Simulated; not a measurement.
# Scatterers in a linear Hg chain

Which defect blocks the current most, and in which spin?

Method: DFT PBE, plane waves, PAW; relaxation of a chain's period, in the first sound run; inputs show where later runs differ.

### 1. Starting point

The cell holds 1 atom: 1 Hg. Its edges and angles: a = 7.500 Å, b = 7.500 Å, c = 2.455 Å, α = 90.0°, β = 90.0°, γ = 90.0°. Vacuum lies along a and b. The structure's axis is c.

### 2. Relaxing the period

Band widths follow the bond lengths, so the chain is relaxed first. The atoms and the third cell vector are free; the box across stays fixed as vacuum. Moments are seeded so that a magnetic state can form if it lies lower. A Fermi-Dirac smearing is set since the result may be a metal. The pressure printed is a third of the stress's trace over the whole box, vacuum included; only the stress along the axis is relaxed.

Input file input.yaml:

```yaml
crystal:
  lattice:
    - [7.5, 0.0, 0.0]
    - [0.0, 7.5, 0.0]
    - [0.0, 0.0, 2.4552]
  atoms:
    - { symbol: Hg, position: [0.5, 0.5, 0.0], spin: 0.5 }
magnetization:
  spin_polarized: true
kpoints:
  mp_grid: { grid: [1, 1, 33] }
scf:
  occupations: { method: fermi_dirac, width: 0.05 }
hamiltonian:
  xc: pbe
relax:
  cell: { fix: [a, b, alpha, beta, gamma] }
  max_steps: 60
```

Run with:

```bash
$ dft run input.yaml --threads 4 --pin off --max-ram 8192MiB --backend cpu --events-out ev --progress --plain --runs-dir out
```

Numbers of over 12 decimals in the logs are rounded to 6 here.

Log:

```text
Engine: dft, x86_64-unknown-linux-gnu
Pseudopotentials: kind: paw
Pseudopotential: Hg, paw, valence charge 20, recommended cutoff 420 eV (normal), Hg.paw
Functional definition: PBE
  parameter kappa = 0.804
  parameter beta = 0.066725
  exchange = pbe_x(kappa = kappa, mu = beta*pi^2/3)
  correlation = pbe_c(beta = beta)
Crystal: 1 atoms, lattice volume = 138.105 Å³
Basis set: ecut = 420 eV, 2681 PW (Γ), exchange–correlation on 108×108×36 points (8 copies of the dense FFT grid, shifted against one another)
Bands: 15, of which v1, the nominal top of the filled ones, is band 10 counted from 1 (9 counted from 0)
Symmetry: 16 space group operations
Space group: P4/mmm (ITA 123), of the structure as read, at distance tolerance 5.2e-5 Å
Magnetic group: BNS 123.339 (UNI 999), of the structure as read, at distance tolerance 5.2e-5 Å
k-points: 17 of 33
Non-local potential: Hg, projectors of the file, l = 0: 3, l = 1: 2, l = 2: 2, l = 3: 1
PAW form: soft (Blöchl's): semilocal exchange-correlation on the pseudo side does not see the compensation charge
PAW one-centre angular grid: Hg, 590 points (default); XC on 64 Gauss nodes
Initial density: superposition of atomic densities (neutral atoms: chi_scale 0, normalization atom)
Starting moments: Σ|m| = 0.5 μB on 1 of 1 site
Initial wavefunctions: pseudopotential atomic-orbital guess
Functional: x = pbe(κ = 0.804, μ = 0.219515), c = pbe(β = 0.066725)
iter 1 solved again at ethr=6.18e-4 eV; its pass at ethr=3.10e-3 eV (dr2=1.24e-1 eV) is discarded
SCF iter   1: F=—  HF=-13812.595797 eV  |F-HF|=—  |Δ(HF+E_count)|=         —  Δρ=1.46e-2 (↑1.46e-2 ↓8.35e-3)  dr2=1.28e-1  dr2_m=1.45e-1  M=0.061 μB ∫|m|=0.061 μB  β_m=0.30  ethr=6.18e-4  ⟨swp⟩=1.0  Hψ=3574  notcnv=0
preconditioner: auto → LDOS  [metal: Δε(μ)=0.043 eV  Ē_g=11.232 eV  σ=0.050 eV  W_gap=0.21  n_scr=20 (ndim 8)  ℏωp=10.9 eV  f_vac=0.724  D(μ)=1.50/eV (n_scr^D=8)]
spin=Collinear: LDOS preconditioning applied to the charge; magnetization (m = ρ↑ − ρ↓) channel mixes plain (no charge-response kernel on spin).
SCF iter   2: F=—  HF=-13812.588179 eV  |F-HF|=—  |Δ(HF+E_count)|=   7.62e-3  Δρ=9.18e-3 (↑9.18e-3 ↓7.10e-3)  dr2=3.24e-2  dr2_m=7.42e-2  M=0.053 μB ∫|m|=0.053 μB  β_m=0.30  ethr=6.18e-4  ⟨swp⟩=2.6  Hψ=831  notcnv=0
SCF iter   3: F=—  HF=-13812.592867 eV  |F-HF|=—  |Δ(HF+E_count)|=   4.69e-3  Δρ=5.83e-3 (↑5.43e-3 ↓5.83e-3)  dr2=5.18e-3  dr2_m=3.78e-2  M=0.047 μB ∫|m|=0.047 μB  β_m=0.30  ethr=1.62e-4  ⟨swp⟩=2.4  Hψ=981  notcnv=0  defer=9
SCF iter   4: F=—  HF=-13812.597776 eV  |F-HF|=—  |Δ(HF+E_count)|=   4.91e-3  Δρ=3.95e-3 (↑3.95e-3 ↓3.88e-3)  dr2=2.24e-4  dr2_m=1.93e-2  M=0.041 μB ∫|m|=0.041 μB  β_m=0.30  ethr=2.59e-5  ⟨swp⟩=2.8  Hψ=983  notcnv=0  defer=16
SCF iter   5: F=—  HF=-13812.600120 eV  |F-HF|=—  |Δ(HF+E_count)|=   2.34e-3  Δρ=2.80e-3 (↑2.79e-3 ↓2.80e-3)  dr2=1.04e-4  dr2_m=9.86e-3  M=0.037 μB ∫|m|=0.037 μB  β_m=0.30  ethr=1.12e-6  ⟨swp⟩=2.1  Hψ=796  notcnv=0  defer=16
SCF iter   6: F=—  HF=-13812.601417 eV  |F-HF|=—  |Δ(HF+E_count)|=   1.30e-3  Δρ=2.00e-3 (↑2.00e-3 ↓1.99e-3)  dr2=6.41e-6  dr2_m=5.04e-3  M=0.033 μB ∫|m|=0.034 μB  β_m=0.30  ethr=5.21e-7  ⟨swp⟩=2.0  Hψ=848  notcnv=0  defer=16
SCF iter   7: F=—  HF=-13812.601978 eV  |F-HF|=—  |Δ(HF+E_count)|=   5.61e-4  Δρ=1.43e-3 (↑1.42e-3 ↓1.43e-3)  dr2=2.15e-6  dr2_m=2.58e-3  M=0.031 μB ∫|m|=0.031 μB  β_m=0.30  ethr=3.20e-8  ⟨swp⟩=2.5  Hψ=779  notcnv=0  defer=16
Mixer restart at iter 7: flushing history
spin-set hold released at iteration 7 (site moments contracting): the magnetisation degrees of freedom join the quasi-Newton model from the next iteration; the mixer history was flushed
SCF iter   8: F=—  HF=-13812.602267 eV  |F-HF|=—  |Δ(HF+E_count)|=   2.89e-4  Δρ=1.02e-3 (↑1.02e-3 ↓1.02e-3)  dr2=1.26e-6  dr2_m=1.32e-3  M=0.028 μB ∫|m|=0.028 μB  β_m=0.65  ethr=1.08e-8  ⟨swp⟩=2.1  Hψ=746  notcnv=0  defer=16
SCF iter   9: F=—  HF=-13812.602588 eV  |F-HF|=—  |Δ(HF+E_count)|=   3.21e-4  Δρ=3.09e-5 (↑2.92e-5 ↓3.09e-5)  dr2=1.30e-7  dr2_m=1.13e-6  M=0.019 μB ∫|m|=0.021 μB  β_m=0.82  ethr=6.29e-9  ⟨swp⟩=3.1  Hψ=1028  notcnv=0  defer=16
SCF iter  10: F=—  HF=-13812.602546 eV  |F-HF|=—  |Δ(HF+E_count)|=   4.22e-5  Δρ=2.72e-5 (↑2.44e-5 ↓2.72e-5)  dr2=4.89e-8  dr2_m=8.34e-7  M=0.016 μB ∫|m|=0.017 μB  β_m=0.91  ethr=5.00e-10  ⟨swp⟩=5.0  Hψ=1686  notcnv=0
SCF iter  11: F=—  HF=-13812.602558 eV  |F-HF|=—  |Δ(HF+E_count)|=   1.23e-5  Δρ=2.09e-5 (↑2.09e-5 ↓1.62e-5)  dr2=2.86e-7  dr2_m=3.75e-7  M=0.010 μB ∫|m|=0.011 μB  β_m=0.96  ethr=2.45e-10  ⟨swp⟩=5.3  Hψ=1767  notcnv=0
SCF iter  12: F=—  HF=-13812.602567 eV  |F-HF|=—  |Δ(HF+E_count)|=   8.75e-6  Δρ=5.92e-6 (↑3.38e-6 ↓5.92e-6)  dr2=8.51e-8  dr2_m=1.09e-8  M=0.001 μB ∫|m|=0.001 μB  β_m=0.98  ethr=2.45e-10  ⟨swp⟩=2.1  Hψ=1996  notcnv=0
SCF iter  13: F=—  HF=-13812.602567 eV  |F-HF|=—  |Δ(HF+E_count)|=   4.40e-8  Δρ=1.30e-6 (↑1.30e-6 ↓8.91e-7)  dr2=5.45e-9  dr2_m=8.11e-10  M=0.000 μB ∫|m|=0.000 μB  β_m=0.99  ethr=2.45e-10  ⟨swp⟩=4.1  Hψ=1480  notcnv=0
SCF iter  14: F=—  HF=-13812.602567 eV  |F-HF|=—  |Δ(HF+E_count)|=   1.36e-8  Δρ=4.03e-7 (↑4.03e-7 ↓2.82e-7)  dr2=6.07e-10  dr2_m=6.80e-11  M=0.000 μB ∫|m|=0.000 μB  β_m=0.99  ethr=2.73e-11  ⟨swp⟩=3.6  Hψ=1220  notcnv=0
SCF iter  15: F=-13812.602567 eV  HF=-13812.602567 eV  |F-HF|=0.00e0  |Δ(HF+E_count)|=   1.77e-9  Δρ=4.93e-8 (↑4.93e-8 ↓3.99e-8)  dr2=5.42e-12  dr2_m=9.30e-13  M=0.000 μB ∫|m|=0.000 μB  ethr=3.04e-12  ⟨swp⟩=3.1  Hψ=1203  notcnv=0
WARN: the starting moments were not kept: the SCF closed with an absolute magnetisation of 1.7e-5 μB, where they sum to 0.5 μB in size (1 site). That is at most 0.1 of that sum. Measured as dr2_m measures the in/out step, that magnetisation stands 1.4e-11 eV from none, at or under the dr2_threshold of 1.0e-7 eV: it is no larger than a step whose dr2_m would equal this threshold. The system may hold no moment; this SC [...]
SCF 1 converged in 15 iterations: F = -13812.602567 eV  dr2 = 5.42e-12
  greatest PAW one-centre occupation: 1.000 electrons in one spin orbital (limit 2), on the Hg atom at site 0 (counted from 0), in its partial waves of l = 0
relax step   1: F+E_penalty+E_count = -13812.60256729 eV  Δ(F+E_penalty+E_count) = +0.000e0 eV  max|allowed force component| = 0.000e0 eV/Å  Δτ_max = 0.0000 Å  P = +3.180 GPa  Ω = 138.105 Å³  fix = [a, b, alpha, beta, gamma]  reactions: a -0.022, b -0.022 GPa  (15 SCF iters, dr2 threshold 1.00e-7 eV, accepted)
Crystal: 1 atoms, lattice volume = 144.838 Å³
[...]
relax step  14: F+E_penalty+E_count = -13813.33089277 eV  Δ(F+E_penalty+E_count) = -2.098e-3 eV  max|allowed force component| = 0.000e0 eV/Å  Δτ_max = 0.0000 Å  P = -0.040 GPa  Ω = 192.842 Å³  fix = [a, b, alpha, beta, gamma]  reactions: a -0.090, b -0.090 GPa  stress off target by 6.13e-2 GPa on what of the cell is left free  SCF on the basis re-selected at this cell (its energy is not comparable with the rows above)  (13 SCF iters)
relax step  15: F+E_penalty+E_count = -13813.33148760 eV  Δ(F+E_penalty+E_count) = -5.948e-4 eV  max|allowed force component| = 0.000e0 eV/Å  Δτ_max = 0.0000 Å  P = -0.048 GPa  Ω = 195.180 Å³  energy of the carried Pulay correction = -9.508e-5 eV  fix = [a, b, alpha, beta, gamma]  reactions: a -0.089, b -0.089 GPa  (6 SCF iters, dr2 threshold 9.40e-9 eV, accepted)
relax step  16: F+E_penalty+E_count = -13813.33174074 eV  Δ(F+E_penalty+E_count) = -2.531e-4 eV  max|allowed force component| = 0.000e0 eV/Å  Δτ_max = 0.0000 Å  P = -0.057 GPa  Ω = 198.129 Å³  energy of the carried Pulay correction = -2.125e-4 eV  fix = [a, b, alpha, beta, gamma]  reactions: a -0.088, b -0.088 GPa  (6 SCF iters, accepted)
relax step  17: F+E_penalty+E_count = -13813.33173029 eV  Δ(F+E_penalty+E_count) = +1.045e-5 eV  max|allowed force component| = 0.000e0 eV/Å  Δτ_max = 0.0000 Å  P = -0.058 GPa  Ω = 198.924 Å³  energy of the carried Pulay correction = -2.436e-4 eV  fix = [a, b, alpha, beta, gamma]  reactions: a -0.088, b -0.088 GPa  (6 SCF iters, accepted)
iter 1 solved again at ethr=1.82e-8 eV; its pass at ethr=3.10e-3 eV (dr2=3.64e-6 eV) is discarded
SCF iter   1: F=—  HF=-13813.329487 eV  |F-HF|=—  |Δ(HF+E_count)|=         —  Δρ=6.09e-5 (↑6.09e-5 ↓6.09e-5)  dr2=1.37e-6  dr2_m=1.92e-13  M=0.000 μB ∫|m|=0.000 μB  β_m=0.30  ethr=1.82e-8  ⟨swp⟩=4.0  Hψ=4144  notcnv=0
preconditioner: auto → none  [insulator: Δε(μ)=3.196 eV  Ē_g=9.738 eV  σ=0.050 eV  W_gap=1.00  n_scr=14 (ndim 8)  ℏωp=9.1 eV  f_vac=0.733  D(μ)=0.00/eV (n_scr^D=0)  ε∞_Penn≈1.9]
SCF iter   2: F=—  HF=-13813.330629 eV  |F-HF|=—  |Δ(HF+E_count)|=   1.14e-3  Δρ=4.24e-5 (↑4.24e-5 ↓4.24e-5)  dr2=4.79e-7  dr2_m=8.89e-14  M=0.000 μB ∫|m|=0.000 μB  β_m=0.48  ethr=6.84e-9  ⟨swp⟩=2.0  Hψ=842  notcnv=0
SCF iter   3: F=—  HF=-13813.331732 eV  |F-HF|=—  |Δ(HF+E_count)|=   1.10e-3  Δρ=1.22e-5 (↑1.22e-5 ↓1.22e-5)  dr2=7.97e-8  dr2_m=1.45e-14  M=0.000 μB ∫|m|=0.000 μB  β_m=0.64  ethr=2.40e-9  ⟨swp⟩=3.0  Hψ=912  notcnv=0
SCF iter   4: F=—  HF=-13813.331833 eV  |F-HF|=—  |Δ(HF+E_count)|=   1.01e-4  Δρ=3.42e-6 (↑3.42e-6 ↓3.42e-6)  dr2=2.85e-8  dr2_m=9.35e-16  M=0.000 μB ∫|m|=0.000 μB  β_m=0.82  ethr=3.98e-10  ⟨swp⟩=3.0  Hψ=912  notcnv=0
SCF iter   5: F=—  HF=-13813.331864 eV  |F-HF|=—  |Δ(HF+E_count)|=   3.04e-5  Δρ=4.53e-7 (↑4.53e-7 ↓4.53e-7)  dr2=4.05e-9  dr2_m=3.39e-17  M=0.000 μB ∫|m|=0.000 μB  β_m=0.79  ethr=1.43e-10  ⟨swp⟩=3.0  Hψ=912  notcnv=0
SCF iter   6: F=—  HF=-13813.331864 eV  |F-HF|=—  |Δ(HF+E_count)|=   1.34e-7  Δρ=1.02e-7 (↑1.02e-7 ↓1.02e-7)  dr2=2.12e-10  dr2_m=5.46e-18  M=0.000 μB ∫|m|=0.000 μB  β_m=0.89  ethr=2.02e-11  ⟨swp⟩=2.0  Hψ=672  notcnv=0
SCF iter   7: F=—  HF=-13813.331945 eV  |F-HF|=—  |Δ(HF+E_count)|=   8.10e-5  Δρ=3.60e-7 (↑3.60e-7 ↓3.60e-7)  dr2=2.92e-9  dr2_m=1.77e-19  M=0.000 μB ∫|m|=0.000 μB  β_m=0.89  ethr=1.06e-12  ⟨swp⟩=4.0  Hψ=986  notcnv=0
SCF iter   8: F=—  HF=-13813.331945 eV  |F-HF|=—  |Δ(HF+E_count)|=  2.76e-10  Δρ=3.46e-7 (↑3.46e-7 ↓3.46e-7)  dr2=2.68e-9  dr2_m=1.90e-19  M=0.000 μB ∫|m|=0.000 μB  β_m=0.94  ethr=1.06e-12  ⟨swp⟩=1.7  Hψ=534  notcnv=0
SCF iter   9: F=—  HF=-13813.331945 eV  |F-HF|=—  |Δ(HF+E_count)|=  9.66e-10  Δρ=2.61e-7 (↑2.61e-7 ↓2.61e-7)  dr2=1.50e-9  dr2_m=1.59e-19  M=0.000 μB ∫|m|=0.000 μB  β_m=0.97  ethr=1.06e-12  ⟨swp⟩=2.3  Hψ=702  notcnv=0
SCF iter  10: F=—  HF=-13813.331945 eV  |F-HF|=—  |Δ(HF+E_count)|=  7.77e-10  Δρ=2.22e-7 (↑2.22e-7 ↓2.22e-7)  dr2=1.13e-9  dr2_m=5.35e-20  M=0.000 μB ∫|m|=0.000 μB  β_m=0.99  ethr=1.06e-12  ⟨swp⟩=2.0  Hψ=544  notcnv=0
SCF iter  11: F=—  HF=-13813.331945 eV  |F-HF|=—  |Δ(HF+E_count)|=   1.00e-9  Δρ=6.54e-8 (↑6.54e-8 ↓6.54e-8)  dr2=9.80e-11  dr2_m=1.58e-21  M=0.000 μB ∫|m|=0.000 μB  β_m=0.99  ethr=1.06e-12  ⟨swp⟩=2.0  Hψ=714  notcnv=0
SCF iter  12: F=-13813.331945 eV  HF=-13813.331945 eV  |F-HF|=1.82e-12  |Δ(HF+E_count)|=  9.64e-11  Δρ=1.19e-8 (↑1.19e-8 ↓1.19e-8)  dr2=3.17e-12  dr2_m=1.43e-22  M=0.000 μB ∫|m|=0.000 μB  ethr=1.00e-12  ⟨swp⟩=4.0  Hψ=2052  notcnv=0
the starting moments were not kept: the SCF closed with an absolute magnetisation of 3.3e-12 μB, where they sum to 0.5 μB in size (1 site). That is at most 0.1 of that sum. Measured as dr2_m measures the in/out step, that magnetisation stands 0 eV from none, at or under the dr2_threshold of 1.0e-11 eV: it is no larger than a step whose dr2_m would equal this threshold.
SCF 18 converged in 12 iterations: F = -13813.331945 eV  dr2 = 3.17e-12
relax step  18: F+E_penalty+E_count = -13813.33194507 eV  Δ(F+E_penalty+E_count) = -2.148e-4 eV  max|allowed force component| = 0.000e0 eV/Å  Δτ_max = 0.0000 Å  P = -0.059 GPa  Ω = 198.924 Å³  fix = [a, b, alpha, beta, gamma]  reactions: a -0.089, b -0.089 GPa  stress off target by 7.91e-4 GPa on what of the cell is left free  SCF on the basis re-selected at this cell (its energy is not comparable with the rows above)  (12 SCF iters)
basis re-selected at this cell: Δ(F+E_penalty+E_count) = -2.148e-4 eV, ΔP = -0.001 GPa vs the last step (what re-selecting the basis moved, of the pressure what is left beyond the Pulay correction that the steps carried, after the strain that the cell walked since its last selection, with what the two solves' SCF thresholds leave and, on support functions, any second-order correction that the steps lacked; it is no measure of the basis error at this ecutwfc). This SCF's stress stands 7.91e-4 GPa from its target on what of the cell is left free (relax.cell.stress_tol is 5.00e-2 GPa) and its largest allowed force component is 0.00e0 eV/Å (relax.f_tol is 1.00e-2 eV/Å): [rest of the remark cut]
SCF converged after 12 iterations
Magnetization: 0.0000 μB (10.0000 up, 10.0000 down)
Absolute magnetization: 0.0000 μB (∫|ρ↑−ρ↓|, with the PAW one-centre terms)
Spin contamination: 0.0000 ħ² per cell (⟨S²⟩ above its minimum at these occupations)
Per-site moments (μB) at R_I (Å): [(-5.74553031223387e-13, 1.458775)]
Free energy (F): -13813.331945 eV
Harris-Foulkes:  -13813.331945 eV  (|F-HF|=1.82e-12)
Internal energy: -13813.331945 eV  (E = F + TS)
E sigma→0 (E₀):  -13813.331945 eV
Fermi energy:    -1.770724 eV
--- Per-component energies (eV) ---
  E_band       = -703.959911
  E_kinetic    = 605.384738
  E_local      = -5778.315316  (includes V_loc(G=0)·N_el)
  E_nonlocal   = 73.145981
  E_hartree    = 2551.592903
  E_xc         = -219.689040
  E_vxc        = -260.956048  (∫ρ·V_xc dr)
  E_paw        = -9946.596143  (= ΣΔE_a)
  E_vpaw       = -446.405848  (= ΣTr[D̂ρ^β])
  E_aug_tail   = 0.000928  (compensation charges beyond the density's cutoff)
  E_ewald      = -1098.855996
  E_smearing   = -0.000000  (= −TS)
  E_closure    = 0.000000  (closes the sum)
  Σ components = -13813.331945   (vs F -13813.331945, Δ=0.00e0)
--- Forces (eV/Å), atoms counted from 1 ---
  atom   1  Hg     0.00000000     0.00000000     0.00000000
  max |Σ_I F_I| component: 5.05e-29 eV/Å
--- Stress (GPa, compression-positive) ---
       -0.088758       0.000000       0.000000
        0.000000      -0.088758       0.000000
        0.000000       0.000000      -0.000791
  P = ⅓ Tr σ = -0.0594 GPa (-0.594 kbar)
--- Relaxed structure (15 steps of the walk, 15 accepted, 3 SCFs on fresh bases) ---
  F+E_penalty+E_count = -13813.33194507 eV   max|allowed force component| = 0.000e0 eV/Å   (the final SCF, on the basis selected at the relaxed cell)
  cell:  # Å, volume = 198.9238 Å³
    - [7.5, 0.0, 0.0]
    - [0.0, 7.5, 0.0]
    - [0.0, 0.0, 3.536424]
  atoms:
    - { symbol: Hg, position: [0.5, 0.5, 0.0] }
```

The job ended after 14 s (4 threads of AMD EPYC 9R14 (Zen 4), shared host; peak memory 0.5 GiB).

Step by step:

```csv
step,energy less that of the first step (eV),largest force component (eV/Å),pressure (GPa),volume (Å³)
1,0.0000,0.0000,3.18,138.10
2,-0.2904,0.0000,1.63,144.84
3,-0.4598,0.0000,1.02,151.57
4,-0.5712,0.0000,0.60,158.48
5,-0.6316,0.0000,0.19,165.38
6,-0.6432,0.0000,-0.12,170.24
7,-0.6433,0.0000,-0.10,169.94
8*,-0.6770,0.0000,0.23,169.94
9,-0.6979,0.0000,0.13,174.58
10,-0.7160,0.0000,0.04,181.32
11,-0.7247,0.0000,-0.02,188.22
12,-0.7262,0.0000,-0.06,192.37
13,-0.7262,0.0000,-0.06,192.84
14*,-0.7283,0.0000,-0.04,192.84
15,-0.7289,0.0000,-0.05,195.18
16,-0.7292,0.0000,-0.06,198.13
17,-0.7292,0.0000,-0.06,198.92
18*,-0.7294,0.0000,-0.06,198.92
```

Relaxation steps marked * repeat the geometry before them on a plane-wave basis chosen anew for their cell, so energy and pressure can jump there.

```
cell as run  before  after   change
      c (Å)   2.455  3.536  +44.0 %
```

The relaxed structure:

```cif
data_structure
_symmetry_space_group_name_H-M 'P 1'
_symmetry_Int_Tables_number 1
_cell_length_a 7.5000
_cell_length_b 7.5000
_cell_length_c 3.5364
_cell_angle_alpha 90.000
_cell_angle_beta 90.000
_cell_angle_gamma 90.000
_cell_volume 198.92
loop_
_atom_site_label
_atom_site_type_symbol
_atom_site_fract_x
_atom_site_fract_y
_atom_site_fract_z
_atom_site_occupancy
Hg1 Hg 0.50000 0.50000 0.00000 1
```

This step gave:

* cell length along the wire: 3.536 Å

The cell's length comes to 3.536 Å with no moment. That is +44 % against the start, more than a small adjustment.

The cell grew by 44.0 % in its periodic edges.

[end of part 1 of 4]

[Logs are printed without paths, hosts, clocks, repeated set-up lines and the standing remarks that a program may print on its own settings, such as how far it seeks lower states.]

[Hosts, paths, dates, database ids (printed as entryN), source tags and the programs' standing remarks are cut or masked in the printed files.]
